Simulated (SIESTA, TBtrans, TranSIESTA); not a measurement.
# Green-function transport: BN in line between two Ru chains (relaxed at zero bias, lead layers held), part 4 of 6

Wanted: T(E) and the current-voltage curve of BN in line between two Ru chains (relaxed at zero bias, lead layers held). The current runs along the third cell vector; the first and last atoms are layers of the leads.

SIESTA 5.4.2, TranSIESTA 5.4.2 and TBtrans 5.4.2; PBE, numerical atomic orbitals (DZP), PseudoDojo norm-conserving files converted to PSML; Green functions with half-infinite leads (the session's first sound run).

So far, transmission at the Fermi level: step 5 (T(E) at 0 V, case first run) 0.906; step 7 (bias 0.3 V) 0.912. Also open channels of the lead: step 5 6.00.

## (9) Transmission and current under bias, case first run, bias 0.6 V

This step: PBE, numerical atomic orbitals (DZP), PseudoDojo norm-conserving files converted to PSML; open system by non-equilibrium Green functions (TBtrans 5.4.2).

Input file TBT.fdf:

```
TS.Voltage 0.6 eV
%block TBT.k
  1 0 0 0.0
  0 1 0 0.0
  0 0 1 0.0
%endblock TBT.k
%block TBT.Contour.line
  from -2.0125 eV to 2.0125 eV
  delta 0.025 eV
  method mid-rule
%endblock TBT.Contour.line
TBT.T.Bulk true
TBT.DOS.Gf true
TBT.T.Eig 3
TBT.Elecs.Eta 0.0001 eV
TBT.DOS.A true
TBT.Current.Orb true
%include DEV.fdf
```

Command:

```sh
$ OMP_NUM_THREADS=1 mpirun -n 4 tbtrans TBT.fdf > main.tbt0.6.out
```

The program printed:

```text
[set-up: chosen lines alone; mixer, timer, moment and ruler lines and repeats of a warning are left out throughout]
                           *  WELCOME TO TBtrans  *
reinit: Reading from file TBT.fdf
reinit: System Label: DEV
tbt: Number of transport k-points = 1
tbt: Electronic temperature (reference)             =  300.0000 K
tbt: Voltage                                        =    0.6000 Volts
tbt:           >> Electrodes <<
tbt: >> Left
tbt:   Chemical shift                               =    0.300000 eV
tbt:   Electronic temperature                       =  300.000000 K
[...]
tbt:   Chemical shift                               =   -0.300000 eV
tbt:   Electronic temperature                       =  300.000000 K
tbt:   Electrode self-energy imaginary Eta          =  0.1000E-03 eV
ts:              >> TBtrans contour <<
 Left principal cell is perfect!
 Right principal cell is perfect!
Region (6): [A]-device
  [ 5 -- 10 ]
  [ 1 -- 4 ]
  [ 5 -- 7 ]
  [ 11 -- 14 ]
  [ 7 -- 10 ]
Region (2): [TRI] device region
tbt: [memory] sum of electrode and sparse: 1.229 MB
tbt: Estimated file size of DEV.TBT.nc: 5.006 MB
[...]
Currents (ensure entire Fermi function window):
Left -> Right, V [V] / I [A]: 0.600000     V / 0.213097E-04 A
Left -> Right, V [V] / P [W]: 0.600000     V / -.628186E-05 W
```

It took 2.8 s on 4 MPI ranks of Arm Neoverse V1, shared host; peak memory 0.19 GiB.

One spin; bias 0.6 V. Transmission against energy, zero at the mean Fermi level:

```tsv
energy (eV)	transmission
-2.000	0.867
-1.900	0.845
-1.800	0.823
-1.700	0.799
-1.600	0.759
-1.500	0.758
-1.400	0.758
-1.300	0.757
-1.200	0.754
-1.100	0.743
-1.000	0.736
-0.900	0.763
-0.800	0.785
-0.700	0.805
-0.600	0.824
-0.500	0.841
-0.400	0.857
-0.300	0.873
-0.200	0.888
-0.100	0.902
0.000	0.916
0.100	0.931
0.200	0.946
0.300	0.963
0.400	0.981
0.500	1.00
0.600	1.02
0.700	1.05
0.800	1.08
0.900	1.11
1.000	1.15
1.100	1.20
1.200	1.25
1.300	1.30
1.400	1.34
1.500	1.41
1.600	1.48
1.700	1.55
1.750	1.56
1.800	1.46
1.900	0.0414
2.000	0.0377
```

The current is 42.6 μA for both spins, so I/V is 0.917 G0. TBtrans prints one spin, half of that. By hand: Landauer's sum over the window from -0.3 to 0.3 eV: T at five even points is 0.873, 0.895, 0.916, 0.939, 0.963, Simpson's rule gives a mean of 0.917, and I ≈ 77.48 µS × 0.917 × 0.6 V = 42.6 μA, with sharp Fermi edges.

## (10) Self-consistent junction under bias, case first run, bias 0.9 V

This step: PBE, numerical atomic orbitals (DZP), PseudoDojo norm-conserving files converted to PSML; open system by non-equilibrium Green functions (TranSIESTA 5.4.2).

The bias moves on to 0.9 V from the last converged density.

Input file DEV.fdf:

```
SystemLabel DEV
NumberOfAtoms 14
NumberOfSpecies 3
%block ChemicalSpeciesLabel
  1 44 Ru
  2 5 B
  3 7 N
%endblock ChemicalSpeciesLabel
LatticeConstant 1.0 Ang
%block LatticeVectors
  9.000000 0.000000 0.000000
  0.000000 9.000000 0.000000
  0.000000 0.000000 29.625000
%endblock LatticeVectors
AtomicCoordinatesFormat Ang
%block AtomicCoordinatesAndAtomicSpecies
  4.500000 4.500000 1.125000 1
  4.500000 4.500000 3.375000 1
  4.500000 4.500000 5.625000 1
  4.500000 4.500000 7.875000 1
  4.500000 4.500000 10.054979 1
  4.500000 4.500000 12.205525 1
  4.500000 4.500000 14.241594 2
  4.500000 4.500000 15.556855 3
  4.500000 4.500000 17.407377 1
  4.500000 4.500000 19.525904 1
  4.500000 4.500000 21.750000 1
  4.500000 4.500000 24.000000 1
  4.500000 4.500000 26.250000 1
  4.500000 4.500000 28.500000 1
%endblock AtomicCoordinatesAndAtomicSpecies
XC.Functional GGA
XC.Authors PBE
PAO.BasisSize DZP
PAO.EnergyShift 0.01 Ry
PAO.SplitNorm 0.15
Mesh.Cutoff 300 Ry
ElectronicTemperature 300 K
Spin non-polarized
MaxSCFIterations 120
SCF.MustConverge true
SCF.DM.Tolerance 0.002
SCF.H.Tolerance 0.03 eV
TS.SCF.DM.Tolerance 0.0001
TS.SCF.H.Tolerance 3.675e-04 Ry
SCF.Mixer.Method Pulay
SCF.Mixer.Weight 0.1
SCF.Mixer.History 4
WriteMullikenPop 1
%block kgrid.MonkhorstPack
  1 0 0 0.0
  0 1 0 0.0
  0 0 6 0.0
%endblock kgrid.MonkhorstPack
%block TS.Elecs
  Left
  Right
%endblock TS.Elecs
%block TS.Elec.Left
  HS ELEC.TSHS
  DM-init bulk
  chemical-potential Left
  semi-inf-direction -A3
  electrode-position 1
  bulk true
  Eta 0.0001 eV
  Out-of-core true
  tbt.Out-of-core false
%endblock TS.Elec.Left
%block TS.Elec.Right
  HS ELEC.TSHS
  DM-init bulk
  chemical-potential Right
  semi-inf-direction +A3
  electrode-position end -1
  bulk true
  Eta 0.0001 eV
  Out-of-core true
  tbt.Out-of-core false
%endblock TS.Elec.Right
%block TS.ChemPots
  Left
  Right
%endblock TS.ChemPots
%block TS.ChemPot.Left
  mu V/2
  contour.eq
    begin
      C-Left
      T-Left
    end
%endblock TS.ChemPot.Left
%block TS.Contour.C-Left
  part circle
  from -100.0 eV + V/2 to -10 kT + V/2
  points 40
  method g-legendre
%endblock TS.Contour.C-Left
%block TS.Contour.T-Left
  part tail
  from prev to inf
  points 10
  method g-fermi
%endblock TS.Contour.T-Left
%block TS.ChemPot.Right
  mu -V/2
  contour.eq
    begin
      C-Right
      T-Right
    end
%endblock TS.ChemPot.Right
%block TS.Contour.C-Right
  part circle
  from -100.0 eV - V/2 to -10 kT - V/2
  points 40
  method g-legendre
%endblock TS.Contour.C-Right
%block TS.Contour.T-Right
  part tail
  from prev to inf
  points 10
  method g-fermi
%endblock TS.Contour.T-Right
TS.Elecs.Neglect.Principal true
TS.Contours.Eq.Pole 2.5 eV
%block TS.Contours.nEq
  neq
%endblock TS.Contours.nEq
%block TS.Contour.nEq.neq
  part line
  from -|V|/2 - 5 kT to |V|/2 + 5 kT
  delta 0.02 eV
  method mid-rule
%endblock TS.Contour.nEq.neq
SaveElectrostaticPotential true
DM.UseSaveDM true
SolutionMethod transiesta
TS.Voltage 0.9 eV
TS.SCF.dQ.Converge false
TS.Contours.nEq.Eta 0.005 eV
```

Command:

```sh
$ OMP_NUM_THREADS=1 mpirun -n 4 siesta DEV.fdf > main.scf0.9.out
```

The program printed:

```text
[...]
initatomlists: Number of atoms, orbitals, and projectors:     14   254   232
siesta: k-grid: Number of k-points = 4
ts: Voltage                                         =    0.9000 Volts
Attempting to read DM, EDM from TSDE file... Succeeded...
InitMesh: MESH = 96 x 96 x 320 = 2949120
[...]
iscf     Eharris(eV)        E_KS(eV)     FreeEng(eV)     dDmax    Ef(eV) dHmax(eV)
[...]
ts-scf:   27   -42125.347097   -42125.349053   -42125.349053  0.000931 -4.429842  0.009163
ts-q:    71.303    63.093     0.802    63.093     0.816  0.144E-01
[...]
ts-q:    71.304    63.093     0.802    63.093     0.816  0.150E-01
ts-scf:   30   -42125.354604   -42125.353327   -42125.353327  0.000080 -4.429842  0.003747
[...]
SCF Convergence by DM+H criterion
max |DM_out - DM_in|         :     0.0000795391
max |H_out - H_in|      (eV) :     0.0037470992
     Q(TS) - Q(dev)          :     0.0149801228
SCF cycle converged after 30 iterations
Total charge                  [Q]  :    200.01498
Excess charge                [dQ]  :  1.49801E-02
siesta:         Total =  -33297.106960
siesta:         Fermi =      -4.429842
dhscf: Vacuum level (max, mean) =    0.496946    0.108742 eV
Job completed
```

Wall time 35 s (4 MPI ranks); peak memory 1.2 GiB.

Electrostatic, mean over the points within 1.5 Å of the atoms' projections. The potential energy less that at 0 V, bias 0.9 V by z:

```tsv
z (Å)	potential energy less that at 0 V, bias 0.9 V (eV)
0	0.450
1	0.444
2	0.438
3	0.432
4	0.428
5	0.425
6	0.427
7	0.438
8	0.455
9	0.428
10	0.451
11	0.373
12	0.484
13	0.337
14	0.0998
15	-0.154
16	-0.172
17	-0.392
18	-0.442
19	-0.370
20	-0.409
21	-0.453
22	-0.452
23	-0.436
24	-0.429
25	-0.429
26	-0.432
27	-0.437
28	-0.443
29	-0.449
```

The open region is not held to a fixed charge; it ends 0.015 electron over neutrality, which is small.

## (11) Transmission and current under bias, case first run, bias 0.9 V

This step: PBE, numerical atomic orbitals (DZP), PseudoDojo norm-conserving files converted to PSML; open system by non-equilibrium Green functions (TBtrans 5.4.2).

Changes to TBT.fdf since step 9:

```diff
@@ -1,2 +1,2 @@
-TS.Voltage 0.6 eV
+TS.Voltage 0.9 eV
 %block TBT.k
```

Command:

```sh
$ OMP_NUM_THREADS=1 mpirun -n 4 tbtrans TBT.fdf > main.tbt0.9.out
```

The program printed:

```text
[set-up: chosen lines alone; mixer, timer, moment and ruler lines and repeats of a warning are left out throughout]
                           *  WELCOME TO TBtrans  *
reinit: Reading from file TBT.fdf
reinit: System Label: DEV
tbt: Number of transport k-points = 1
tbt: Electronic temperature (reference)             =  300.0000 K
tbt: Voltage                                        =    0.9000 Volts
tbt:           >> Electrodes <<
tbt: >> Left
tbt:   Chemical shift                               =    0.450000 eV
tbt:   Electronic temperature                       =  300.000000 K
[...]
tbt:   Chemical shift                               =   -0.450000 eV
tbt:   Electronic temperature                       =  300.000000 K
tbt:   Electrode self-energy imaginary Eta          =  0.1000E-03 eV
ts:              >> TBtrans contour <<
 Left principal cell is perfect!
 Right principal cell is perfect!
Region (6): [A]-device
  [ 5 -- 10 ]
  [ 1 -- 4 ]
  [ 5 -- 7 ]
  [ 11 -- 14 ]
  [ 7 -- 10 ]
Region (2): [TRI] device region
tbt: [memory] sum of electrode and sparse: 1.229 MB
tbt: Estimated file size of DEV.TBT.nc: 5.006 MB
[...]
Currents (ensure entire Fermi function window):
Left -> Right, V [V] / I [A]: 0.900000     V / 0.320773E-04 A
Left -> Right, V [V] / P [W]: 0.900000     V / -.139968E-04 W
```

Elapsed: 2.8 s, on 4 MPI ranks; peak memory 0.2 GiB.

One spin; bias 0.9 V. Table of transmission by energy, zero at the mean Fermi level:

energy (eV), transmission and a bar:
```
   -2.000       0.82 ################
   -1.900       0.80 ###############
   -1.800       0.76 ##############
   -1.700       0.74 ##############
   -1.600       0.74 ##############
   -1.500       0.74 ##############
   -1.400       0.74 ##############
   -1.300       0.74 ##############
   -1.200       0.74 ##############
   -1.100       0.75 ##############
   -1.000       0.74 ##############
   -0.900       0.71 #############
   -0.800       0.75 ##############
   -0.700       0.78 ###############
   -0.600       0.81 ###############
   -0.500       0.83 ################
   -0.400       0.85 ################
   -0.300       0.87 ################
   -0.200       0.88 #################
   -0.100       0.90 #################
    0.000       0.92 ##################
    0.100       0.94 ##################
    0.200       0.95 ##################
    0.300       0.97 ###################
    0.400       0.99 ###################
    0.500       1.02 ####################
    0.600       1.04 ####################
    0.700       1.07 #####################
    0.800       1.10 #####################
    0.900       1.14 ######################
    1.000       1.19 #######################
    1.100       1.25 ########################
    1.200       1.27 #########################
    1.300       1.33 ##########################
    1.400       1.40 ###########################
    1.500       1.47 #############################
    1.600       1.53 ##############################
    1.700       0.06 
    1.800       0.06 
    1.900       0.06 
    2.000       0.06
```

The current is 64.2 μA for both spins, so I/V is 0.920 G0. TBtrans prints one spin, half of that.

## (12) Transmission and current under bias, case first run, bias 1.2 V

The self-consistent run for this step, of the same form as before, is left out; it ended after 42 cycles with 0.015 electron out of balance.

Changes to TBT.fdf since step 11:

```diff
@@ -1,2 +1,2 @@
-TS.Voltage 0.9 eV
+TS.Voltage 1.2 eV
 %block TBT.k
```

Command:

```sh
$ OMP_NUM_THREADS=1 mpirun -n 4 tbtrans TBT.fdf > main.tbt1.2.out
```

The program printed:

```text
[set-up: chosen lines alone; mixer, timer, moment and ruler lines and repeats of a warning are left out throughout]
                           *  WELCOME TO TBtrans  *
reinit: Reading from file TBT.fdf
reinit: System Label: DEV
tbt: Number of transport k-points = 1
tbt: Electronic temperature (reference)             =  300.0000 K
tbt: Voltage                                        =    1.2000 Volts
tbt:           >> Electrodes <<
tbt: >> Left
tbt:   Chemical shift                               =    0.600000 eV
tbt:   Electronic temperature                       =  300.000000 K
[...]
tbt:   Chemical shift                               =   -0.600000 eV
tbt:   Electronic temperature                       =  300.000000 K
tbt:   Electrode self-energy imaginary Eta          =  0.1000E-03 eV
ts:              >> TBtrans contour <<
 Left principal cell is perfect!
 Right principal cell is perfect!
Region (6): [A]-device
  [ 5 -- 10 ]
  [ 1 -- 4 ]
  [ 5 -- 7 ]
  [ 11 -- 14 ]
  [ 7 -- 10 ]
Region (2): [TRI] device region
tbt: [memory] sum of electrode and sparse: 1.229 MB
tbt: Estimated file size of DEV.TBT.nc: 5.006 MB
[...]
Currents (ensure entire Fermi function window):
Left -> Right, V [V] / I [A]:  1.20000     V / 0.427936E-04 A
Left -> Right, V [V] / P [W]:  1.20000     V / -.243792E-04 W
```

It took 2.8 s on 4 MPI ranks; peak memory 0.2 GiB.

One spin; bias 1.2 V. Transmission against energy, zero at the mean Fermi level:

```tsv
energy (eV)	transmission
-2.000	0.768
-1.900	0.726
-1.800	0.719
-1.700	0.715
-1.600	0.714
-1.500	0.715
-1.400	0.717
-1.300	0.721
-1.200	0.726
-1.100	0.732
-1.000	0.737
-0.900	0.740
-0.800	0.734
-0.700	0.739
-0.600	0.776
-0.500	0.805
-0.400	0.832
-0.300	0.856
-0.200	0.878
-0.100	0.900
0.000	0.921
0.100	0.942
0.200	0.963
0.300	0.985
0.400	1.01
0.500	1.04
0.600	1.06
0.700	1.10
0.800	1.14
0.900	1.19
1.000	1.24
1.100	1.27
1.200	1.33
1.300	1.40
1.400	1.49
1.450	1.52
1.500	1.45
1.600	0.0616
1.700	0.0588
1.800	0.0569
1.900	0.0557
2.000	0.0554
```

The current is 85.6 μA for both spins, so I/V is 0.921 G0. TBtrans prints one spin, half of that. By hand: Landauer's sum over the window from -0.6 to 0.6 eV: T at five even points is 0.776, 0.856, 0.921, 0.985, 1.06, Simpson's rule gives a mean of 0.921, and I ≈ 77.48 µS × 0.921 × 1.2 V = 85.6 μA, with sharp Fermi edges.

## (13) Current against voltage, case first run

This step: PBE, numerical atomic orbitals (DZP), PseudoDojo norm-conserving files converted to PSML; open system by non-equilibrium Green functions (SIESTA post-processed).

The currents of all voltages are gathered, beside the estimate that a fixed zero-bias T(E) would give.

Current through one cell, both spins against bias:

```tsv
bias (V)	self-consistent (μA)	from the zero-bias transmission (μA)
0.000	0	0
0.300	21.2	21.1
0.600	42.6	42.2
0.900	64.2	63.4
1.200	85.6	84.7
```

## (14) The open system under bias, case bias reversed, bias -0.3 V

This step: PBE, numerical atomic orbitals (DZP), PseudoDojo norm-conserving files converted to PSML; open system by non-equilibrium Green functions (TranSIESTA 5.4.2).

The bias is reversed, starting again from a zero-bias density: -0.3 V.

Changes to DEV.fdf since step 10:

```diff
@@ -138,3 +138,3 @@
 SolutionMethod transiesta
-TS.Voltage 0.9 eV
+TS.Voltage -0.3 eV
 TS.SCF.dQ.Converge false
```

Command:

```sh
$ OMP_NUM_THREADS=1 mpirun -n 4 siesta DEV.fdf > reverse.scf-0.3.out
```

The program printed:

```text
[...]
initatomlists: Number of atoms, orbitals, and projectors:     14   254   232
siesta: k-grid: Number of k-points = 4
ts: Voltage                                         =   -0.3000 Volts
Attempting to read DM, EDM from TSDE file... Succeeded...
InitMesh: MESH = 96 x 96 x 320 = 2949120
[...]
iscf     Eharris(eV)        E_KS(eV)     FreeEng(eV)     dDmax    Ef(eV) dHmax(eV)
[...]
ts-scf:   37   -42125.500301   -42125.490301   -42125.490301  0.000332 -4.429842  0.003967
ts-q:    71.300    63.093     0.789    63.093     0.833  0.155E-01
[...]
ts-q:    71.300    63.093     0.789    63.093     0.833  0.156E-01
ts-scf:   40   -42125.489924   -42125.491471   -42125.491471  0.000086 -4.429842  0.003626
[...]
SCF Convergence by DM+H criterion
max |DM_out - DM_in|         :     0.0000858806
max |H_out - H_in|      (eV) :     0.0036261235
     Q(TS) - Q(dev)          :     0.0155797524
SCF cycle converged after 40 iterations
Total charge                  [Q]  :    200.01558
Excess charge                [dQ]  :  1.55798E-02
siesta:         Total =  -33297.245104
siesta:         Fermi =      -4.429842
dhscf: Vacuum level (max, mean) =    0.391211    0.111030 eV
Job completed
```

Wall time 41 s (4 MPI ranks); peak memory 1.2 GiB.

Electrostatic, mean over the points within 1.5 Å of the atoms' projections. Potential energy less that at 0 V, bias -0.3 V against z:

z (Å), potential energy less that at 0 V, bias -0.3 V (eV) and a bar from the least value:
```
        0     -0.150 #
        1     -0.148 #
        2     -0.146 #
        3     -0.145 ##
        4     -0.143 ##
        5     -0.142 ##
        6     -0.143 ##
        7     -0.146 #
        8     -0.154 #
        9     -0.147 #
       10     -0.151 #
       11     -0.126 ###
       12     -0.161 
       13     -0.115 ####
       14     -0.035 ############
       15      0.050 ####################
       16      0.058 #####################
       17      0.137 ############################
       18      0.153 ##############################
       19      0.129 ############################
       20      0.140 #############################
       21      0.152 ##############################
       22      0.153 ##############################
       23      0.148 #############################
       24      0.145 #############################
       25      0.144 #############################
       26      0.145 #############################
       27      0.146 #############################
       28      0.148 ##############################
       29      0.150 ##############################
```

The open region is not held to a fixed charge; it ends 0.016 electron over neutrality, which is small.

(Continued in part 5 of 6.)

[Logs are printed without paths, hosts, clocks, repeated set-up lines and the standing remarks that a program may print on its own settings, such as how far it seeks lower states.]

[Hosts, paths, dates, database ids (printed as entryN), source tags and the programs' standing remarks are cut or masked in the printed files.]

[The hand estimate by Mott's formula is printed only where it lies within 25 % of the full integral.]
